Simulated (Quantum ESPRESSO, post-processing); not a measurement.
# 1T-VS2, 1 layer: vacuum convergence, part 3 of 3

Aim: how far one choice must go before the vacuum level and the energy of 1T-VS2, 1 layer stand still, and what it costs.

Quantum ESPRESSO 7.5; plane-wave DFT, PBE, SSSP efficiency pseudopotentials.

So far. Step 9 (Potential by pp.x): Counted from each run's own zero (the Fermi level), the vacuum level differs from the first run's by -1 meV.

## 10. SCF with pw.x: 10 Å of vacuum

c8.in

```
&control
  prefix = 'c8'
  outdir = './out'
  pseudo_dir = './pseudo'
  calculation = 'scf'
  tprnfor = .true.
/
&system
  ibrav = 0
  nat = 3
  ntyp = 2
  ecutwfc = 45
  ecutrho = 360
  occupations = 'smearing'
  smearing = 'fd'
  degauss = 0.004
  nspin = 2
  starting_magnetization(2) = 0.17
/
&electrons
  conv_thr = 1e-07
  mixing_beta = 0.4
  electron_maxstep = 120
  mixing_mode = 'local-TF'
/
ATOMIC_SPECIES
  S   32.0600  s_pbe_v1.4.uspp.F.UPF
  V   50.9415  v_pbe_v1.4.uspp.F.UPF
CELL_PARAMETERS angstrom
  3.17000000000000 0.00000000000000 0.00000000000000
  -1.58500000000000 2.74530052999667 0.00000000000000
  0.00000000000000 0.00000000000000 13.24849236826357
ATOMIC_POSITIONS crystal
  S   0.666666666667 0.333333333333 0.377401432632
  V   0.000000000000 0.000000000000 0.500000000000
  S   0.333333333333 0.666666666667 0.622598567368
K_POINTS automatic
  12 12 1 0 0 0
```

Command:

```bash
$ OMP_NUM_THREADS=1 mpirun -n 4 pw.x -nk 4 -in c8.in > c8.out
```

The program printed:

```text
[banner, memory and clock lines left out]
Program PWSCF v.7.5 starts
[...]
Message from routine setup:
[...]
number of electrons       =        25.00
     number of Kohn-Sham states=           17
     kinetic-energy cutoff     =      45.0000  Ry
     charge density cutoff     =     360.0000  Ry
[...]
number of k points=    19  Fermi-Dirac smearing, width (Ry)=  0.0040
[...]
Dense  grid:    89599 G-vectors     FFT dimensions: (  40,  40, 160)
[...]
negative rho (up, down):  4.250E-04 2.970E-04
     Starting wfcs are   18 randomized atomic wfcs
[...]
negative rho (up, down):  3.288E-04 4.020E-04
[...]
estimated scf accuracy    <       0.13904099 Ry
     total magnetization       =     0.91 Bohr mag/cell
     absolute magnetization    =     1.47 Bohr mag/cell
[...]
negative rho (up, down):  2.840E-04 4.618E-04
[...]
estimated scf accuracy    <       0.08054192 Ry
     total magnetization       =     0.88 Bohr mag/cell
     absolute magnetization    =     1.45 Bohr mag/cell
[...]
negative rho (up, down):  1.845E-04 1.260E-03
[...]
estimated scf accuracy    <       0.04942558 Ry
     total magnetization       =     0.83 Bohr mag/cell
     absolute magnetization    =     1.37 Bohr mag/cell
[...]
negative rho (up, down):  2.418E-04 7.718E-04
[...]
estimated scf accuracy    <       0.00332207 Ry
     total magnetization       =     0.65 Bohr mag/cell
     absolute magnetization    =     1.06 Bohr mag/cell
[...]
negative rho (up, down):  2.997E-04 4.866E-04
[...]
estimated scf accuracy    <       0.00245496 Ry
     total magnetization       =     0.67 Bohr mag/cell
     absolute magnetization    =     1.04 Bohr mag/cell
[...]
negative rho (up, down):  3.082E-04 4.854E-04
[...]
estimated scf accuracy    <       0.00098262 Ry
     total magnetization       =     0.60 Bohr mag/cell
     absolute magnetization    =     0.86 Bohr mag/cell
[...]
negative rho (up, down):  2.913E-04 5.054E-04
[...]
estimated scf accuracy    <       0.00090414 Ry
     total magnetization       =     0.56 Bohr mag/cell
     absolute magnetization    =     0.79 Bohr mag/cell
[...]
negative rho (up, down):  2.982E-04 4.976E-04
[...]
estimated scf accuracy    <       0.00021108 Ry
     total magnetization       =     0.50 Bohr mag/cell
     absolute magnetization    =     0.72 Bohr mag/cell
[...]
negative rho (up, down):  3.096E-04 5.010E-04
[...]
estimated scf accuracy    <       0.00002910 Ry
     total magnetization       =     0.49 Bohr mag/cell
     absolute magnetization    =     0.71 Bohr mag/cell
[...]
negative rho (up, down):  3.322E-04 5.254E-04
[...]
estimated scf accuracy    <       0.00000334 Ry
     total magnetization       =     0.48 Bohr mag/cell
     absolute magnetization    =     0.70 Bohr mag/cell
[...]
negative rho (up, down):  3.399E-04 5.297E-04
[...]
estimated scf accuracy    <       0.00000264 Ry
     total magnetization       =     0.48 Bohr mag/cell
     absolute magnetization    =     0.70 Bohr mag/cell
[...]
negative rho (up, down):  3.462E-04 5.353E-04
[...]
estimated scf accuracy    <       0.00000113 Ry
     total magnetization       =     0.48 Bohr mag/cell
     absolute magnetization    =     0.69 Bohr mag/cell
[...]
negative rho (up, down):  3.619E-04 5.507E-04
[...]
estimated scf accuracy    <       0.00000078 Ry
     total magnetization       =     0.47 Bohr mag/cell
     absolute magnetization    =     0.68 Bohr mag/cell
[...]
negative rho (up, down):  3.608E-04 5.471E-04
[...]
estimated scf accuracy    <       0.00000012 Ry
     total magnetization       =     0.47 Bohr mag/cell
     absolute magnetization    =     0.67 Bohr mag/cell
[...]
negative rho (up, down):  3.527E-04 5.369E-04
[...]
the Fermi energy is     1.0607 ev
!    total energy              =    -193.44023647 Ry
     estimated scf accuracy    <       0.00000006 Ry
     smearing contrib. (-TS)   =      -0.00151174 Ry
     internal energy E=F+TS    =    -193.43872473 Ry
[...]
one-electron contribution =    -551.94448321 Ry
     hartree contribution      =     277.99391621 Ry
     xc contribution           =     -36.33399094 Ry
     ewald contribution        =     116.84583321 Ry
     total magnetization       =     0.46 Bohr mag/cell
     absolute magnetization    =     0.66 Bohr mag/cell
     convergence has been achieved in  15 iterations
     negative rho (up, down):  3.527E-04 5.369E-04
[...]
Total force =     0.103301     Total SCF correction =     0.000371
[...]
```

It took 24 s on 4 MPI ranks of Arm Neoverse V2, shared host; peak memory 0.71 GiB.

This step gave:

| Property | Result |
| --- | --- |
| Fermi energy | 1.061 eV |
| site moments | -0.0377, 0.4632, -0.0377 μB |

The program's own clock; routines nest. Time by routine:

```csv
routine,wall time (s),calls
PWSCF,23.87,1
electrons,22.26,1
c_bands,9.9,16
cegterg,8.94,160
h_psi,6.9,510
fftw,6.02,15844
vloc_psi,5.65,510
sum_band,5.29,16
v_of_rho,3.08,16
newd,2.26,16
mix_rho,1.87,16
fft,1.31,415
init_run,0.97,1
ffts,0.9,1308
```

## 11. Electrostatic potential

c8.pot.in

```
&inputpp
  prefix = 'c8'
  outdir = './out'
  filplot = 'c8.pot.dat'
  plot_num = 11
/
```

Command:

```bash
$ OMP_NUM_THREADS=1 mpirun -n 4 pp.x -in c8.pot.in > c8.pot.out
```

Elapsed: 1 s, on 4 MPI ranks; peak memory 0.13 GiB; 3.8 s of CPU time.

Read from the output:

- potential in the middle of the vacuum, over the Fermi level: 5.517 eV

Counted from each run's own zero (the Fermi level), the vacuum level differs from the first run's by -2 meV.

## 12. Ground state: 8 Å of vacuum

c10.in, as its differences from the input of step 10:

```diff
@@ -1,3 +1,3 @@
 &control
-  prefix = 'c8'
+  prefix = 'c10'
   outdir = './out'
@@ -31,7 +31,7 @@
   -1.58500000000000 2.74530052999667 0.00000000000000
-  0.00000000000000 0.00000000000000 13.24849236826357
+  0.00000000000000 0.00000000000000 11.24849236826357
 ATOMIC_POSITIONS crystal
-  S   0.666666666667 0.333333333333 0.377401432632
+  S   0.666666666667 0.333333333333 0.355603210550
   V   0.000000000000 0.000000000000 0.500000000000
-  S   0.333333333333 0.666666666667 0.622598567368
+  S   0.333333333333 0.666666666667 0.644396789450
 K_POINTS automatic
```

Command:

```bash
$ OMP_NUM_THREADS=1 mpirun -n 4 pw.x -nk 4 -in c10.in > c10.out
```

The program printed:

```text
[banner, memory and clock lines left out]
Program PWSCF v.7.5 starts
[...]
Message from routine setup:
[...]
number of electrons       =        25.00
     number of Kohn-Sham states=           17
     kinetic-energy cutoff     =      45.0000  Ry
     charge density cutoff     =     360.0000  Ry
[...]
number of k points=    19  Fermi-Dirac smearing, width (Ry)=  0.0040
[...]
Dense  grid:    76053 G-vectors     FFT dimensions: (  40,  40, 135)
[...]
negative rho (up, down):  4.357E-04 3.068E-04
     Starting wfcs are   18 randomized atomic wfcs
[...]
negative rho (up, down):  3.225E-04 5.395E-04
[...]
estimated scf accuracy    <       0.13934554 Ry
     total magnetization       =     0.91 Bohr mag/cell
     absolute magnetization    =     1.47 Bohr mag/cell
[...]
negative rho (up, down):  2.415E-04 6.509E-04
[...]
estimated scf accuracy    <       0.08042413 Ry
     total magnetization       =     0.88 Bohr mag/cell
     absolute magnetization    =     1.45 Bohr mag/cell
[...]
negative rho (up, down):  6.901E-05 9.379E-04
[...]
estimated scf accuracy    <       0.04907998 Ry
     total magnetization       =     0.83 Bohr mag/cell
     absolute magnetization    =     1.37 Bohr mag/cell
[...]
negative rho (up, down):  1.755E-04 8.139E-04
[...]
estimated scf accuracy    <       0.00310513 Ry
     total magnetization       =     0.65 Bohr mag/cell
     absolute magnetization    =     1.06 Bohr mag/cell
[...]
negative rho (up, down):  2.869E-04 6.859E-04
[...]
estimated scf accuracy    <       0.00218897 Ry
     total magnetization       =     0.67 Bohr mag/cell
     absolute magnetization    =     1.04 Bohr mag/cell
[...]
negative rho (up, down):  3.017E-04 6.845E-04
[...]
estimated scf accuracy    <       0.00076552 Ry
     total magnetization       =     0.60 Bohr mag/cell
     absolute magnetization    =     0.87 Bohr mag/cell
[...]
negative rho (up, down):  2.745E-04 7.162E-04
[...]
estimated scf accuracy    <       0.00055953 Ry
     total magnetization       =     0.57 Bohr mag/cell
     absolute magnetization    =     0.80 Bohr mag/cell
[...]
negative rho (up, down):  2.837E-04 7.051E-04
[...]
estimated scf accuracy    <       0.00006211 Ry
     total magnetization       =     0.53 Bohr mag/cell
     absolute magnetization    =     0.76 Bohr mag/cell
[...]
negative rho (up, down):  2.916E-04 7.018E-04
[...]
estimated scf accuracy    <       0.00001068 Ry
     total magnetization       =     0.52 Bohr mag/cell
     absolute magnetization    =     0.75 Bohr mag/cell
[...]
negative rho (up, down):  2.971E-04 7.101E-04
[...]
estimated scf accuracy    <       0.00000418 Ry
     total magnetization       =     0.51 Bohr mag/cell
     absolute magnetization    =     0.74 Bohr mag/cell
[...]
negative rho (up, down):  3.042E-04 6.907E-04
[...]
estimated scf accuracy    <       0.00000210 Ry
     total magnetization       =     0.51 Bohr mag/cell
     absolute magnetization    =     0.73 Bohr mag/cell
[...]
negative rho (up, down):  3.084E-04 6.855E-04
[...]
estimated scf accuracy    <       0.00000569 Ry
     total magnetization       =     0.49 Bohr mag/cell
     absolute magnetization    =     0.70 Bohr mag/cell
[...]
negative rho (up, down):  3.195E-04 6.769E-04
[...]
estimated scf accuracy    <       0.00000150 Ry
     total magnetization       =     0.48 Bohr mag/cell
     absolute magnetization    =     0.69 Bohr mag/cell
[...]
negative rho (up, down):  3.198E-04 6.763E-04
[...]
estimated scf accuracy    <       0.00000026 Ry
     total magnetization       =     0.45 Bohr mag/cell
     absolute magnetization    =     0.65 Bohr mag/cell
[...]
negative rho (up, down):  3.209E-04 6.782E-04
[...]
the Fermi energy is     2.2303 ev
!    total energy              =    -193.44021275 Ry
     estimated scf accuracy    <       0.00000002 Ry
     smearing contrib. (-TS)   =      -0.00151934 Ry
     internal energy E=F+TS    =    -193.43869341 Ry
[...]
one-electron contribution =    -411.13467232 Ry
     hartree contribution      =     208.66368372 Ry
     xc contribution           =     -36.33391541 Ry
     ewald contribution        =      45.36621060 Ry
     total magnetization       =     0.45 Bohr mag/cell
     absolute magnetization    =     0.65 Bohr mag/cell
     convergence has been achieved in  15 iterations
     negative rho (up, down):  3.209E-04 6.782E-04
[...]
Total force =     0.103389     Total SCF correction =     0.000246
[...]
```

Elapsed: 20 s, on 4 MPI ranks; peak memory 0.63 GiB; 80 s of CPU time.

Numbers from this step:

| Property | Result |
| --- | --- |
| free energy | -2631.8882 eV |
| energy at zero smearing | -2631.8778 eV |
| Fermi energy | 2.230 eV |
| magnetization | 0.45 μB |
| absolute magnetization | 0.65 μB |
| site moments | -0.037, 0.4545, -0.037 μB |

The program's own clock; routines nest. Time by routine:

```csv
routine,wall time (s),calls
PWSCF,19.44,1
electrons,17.98,1
c_bands,8.01,16
cegterg,7.17,160
h_psi,5.46,525
fftw,4.66,16052
vloc_psi,4.42,525
sum_band,4.35,16
v_of_rho,2.61,16
newd,1.91,16
mix_rho,1.22,16
fft,1.19,415
init_run,0.9,1
calbec,0.74,725
```

## 13. Potential by pp.x

c10.pot.in

```
&inputpp
  prefix = 'c10'
  outdir = './out'
  filplot = 'c10.pot.dat'
  plot_num = 11
/
```

Command:

```bash
$ OMP_NUM_THREADS=1 mpirun -n 4 pp.x -in c10.pot.in > c10.pot.out
```

Run time: 0.99 s. Hardware: 4 MPI ranks; peak memory 0.13 GiB.

Read from the output:

* potential in the middle of the vacuum, over the Fermi level: 5.515 eV

Counted from each run's own zero (the Fermi level), the vacuum level differs from the first run's by -3 meV.

## 14. The series side by side

All levels:

```csv
level,vacuum level over the Fermi level (eV),its change from the first (meV),energy from the first (meV an atom),SCF iterations,wall time (s),peak memory (GiB),CPU time (s)
24 Å of vacuum,5.519,0,0,19,62.75,1.25,250.6
18 Å of vacuum,5.519,0.2848,0.004717,17,42.9,1.02,171.2
14 Å of vacuum,5.519,0.4061,0.02107,15,30,0.86,119.6
12 Å of vacuum,5.518,-0.9848,-0.004172,13,23.48,0.78,93.56
10 Å of vacuum,5.517,-1.984,-0.008027,15,24.42,0.71,97.31
8 Å of vacuum,5.515,-3.385,0.1168,15,19.99,0.63,79.58
```

## 15. Results

```yaml
vacuum_level_over_the_fermi_level_24_a_of_vacuum: 5.519 eV
cheapest_step_of_the_main_series_that_with_all_steps_before_it_keeps_the_vacuum_level_within_20_mev_of_the_first: 8 Å of vacuum: -3 meV, 80 s of CPU time against 4.2 min
setting_with_the_largest_shift_of_the_level: 8 Å of vacuum: -3 meV
```

**Reading.** The cheapest step of the main series that, with all steps before it, keeps the vacuum level within 20 meV of the first is 8 Å of vacuum: -3 meV, 80 s of CPU time against 4.2 min. Over the series the energy moves by up to 0.117 meV an atom and the vacuum level by up to 3 meV. The level is read in the middle of the vacuum, where a short gap still holds the tails of both faces. The times come from a shared host and are rough. Peak memory is sampled during the run and can miss the peak. The geometry is as built, not relaxed.

[Logs are printed without paths, hosts, clocks, repeated set-up lines and the standing remarks that a program may print on its own settings, such as how far it seeks lower states.]

[Hosts, paths, dates, database ids (printed as entryN), source tags and the programs' standing remarks are cut or masked in the printed files.]

[Maps of the electrostatic potential energy from the unnamed code leave out the sawtooth potential of an applied field or a dipole correction, so their vacuum need not be flat; planar profiles and work functions include it.]
